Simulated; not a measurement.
# SnGe (model cell, started as layered BN type): heat capacity C_V against temperature, fitted and tested on a withheld row

System: SnGe (model cell, started as layered BN type), 2 Sn and 2 Ge in the cell, space group P6_3/mmc. Cell as run: a = 4.671, b = 4.671, c = 5.725 Å, angles 90.0, 90.0, 120.0°, 4 atoms. From the study “Lattice dynamics of SnGe (model cell, started as layered BN type)”.

Method: DFT LDA, scalar-relativistic, plane waves, PAW; PAW set soft_1. Settings shared by all rows: cutoff 420 eV, 12×12×8 k-mesh, 3×3×2 q-mesh, Methfessel-Paxton occupations, smearing width 0.2 eV, PAW set soft 1. The program's warnings: phonon interpolation lacks quadrupole term. Spin-orbit coupling is left out, which can matter for the heavy elements here. The starting cell was built on a prototype and not taken from a measurement, so the phase need not exist. These are harmonic frequencies at zero temperature: anharmonic shifts, linewidths and thermal expansion are left out.

Harmonic thermodynamic functions per atom, from the density of states. Interpolated from a 3×3×2 q mesh.

Results; the value marked ? is withheld:

| temperature (K) | heat capacity C_V (J/mol-atom/K) |
| --- | --- |
| 0 | 0.00 |
| 50 | 12.89 |
| 100 | 19.87 |
| 200 | 23.42 |
| 300 | 24.24 |
| 400 | ? |
| 500 | 24.68 |
| 600 | 24.76 |
| 700 | 24.81 |
| 800 | 24.84 |
| 900 | 24.86 |
| 1000 | 24.88 |

**Question.** Choose a law, fit it, and give the withheld heat capacity C_V (temperature = 400 K).

**Law.** At high temperature the harmonic heat capacity approaches 3R as C_V = 3R (1 − Θ²/20T² + b/T⁴), a parabola in 1/T², with Θ the second-moment Debye temperature. Only rows above 0.85 × 3R are used. In symbols, C_V = c0 + c1 w + c2 w², w = 10⁴/T², with heat capacity C_V in J/mol-atom/K.

**Fit.** Least squares on 8 rows gives c0 = 24.9415, c1 = -6.5257 and c2 = 1.7631.

| temperature (K) | w | computed | fit | computed − fit |
| --- | --- | --- | --- | --- |
| 200 | 0.25 | 23.42 | 23.420 | 0.000 |
| 300 | 0.11111 | 24.24 | 24.238 | 0.002 |
| 500 | 0.04 | 24.68 | 24.683 | -0.003 |
| 600 | 0.027778 | 24.76 | 24.762 | -0.002 |
| 700 | 0.020408 | 24.81 | 24.809 | 0.001 |
| 800 | 0.015625 | 24.84 | 24.840 | 0.000 |
| 900 | 0.012346 | 24.86 | 24.861 | -0.001 |
| 1000 | 0.01 | 24.88 | 24.876 | 0.004 |

The intercept, 24.94, stands against 3R = 24.94 J/(mol K). From the linear term, Θ = √(−20 × 10⁴ c1 / c0) = 229 K.

**Prediction.** At temperature = 400 K, w = 0.0625, so the law predicts 24.541 J/mol-atom/K. The computed value is 24.54 J/mol-atom/K, within one unit of its last digit of the prediction. The row lies between fitted rows, so this is an interpolation. The miss is of the size of the rounding of the printed values.

Run time: 13 min on 4 threads of Arm Neoverse V1, shared host (DFPT phonons, LDA, SnGe, 4 atoms, k-mesh 12×12×8, cutoff 420 eV, q-mesh 3×3×2).

[Hosts, paths, dates, database ids (printed as entryN), source tags and the programs' standing remarks are cut or masked in the printed files.]
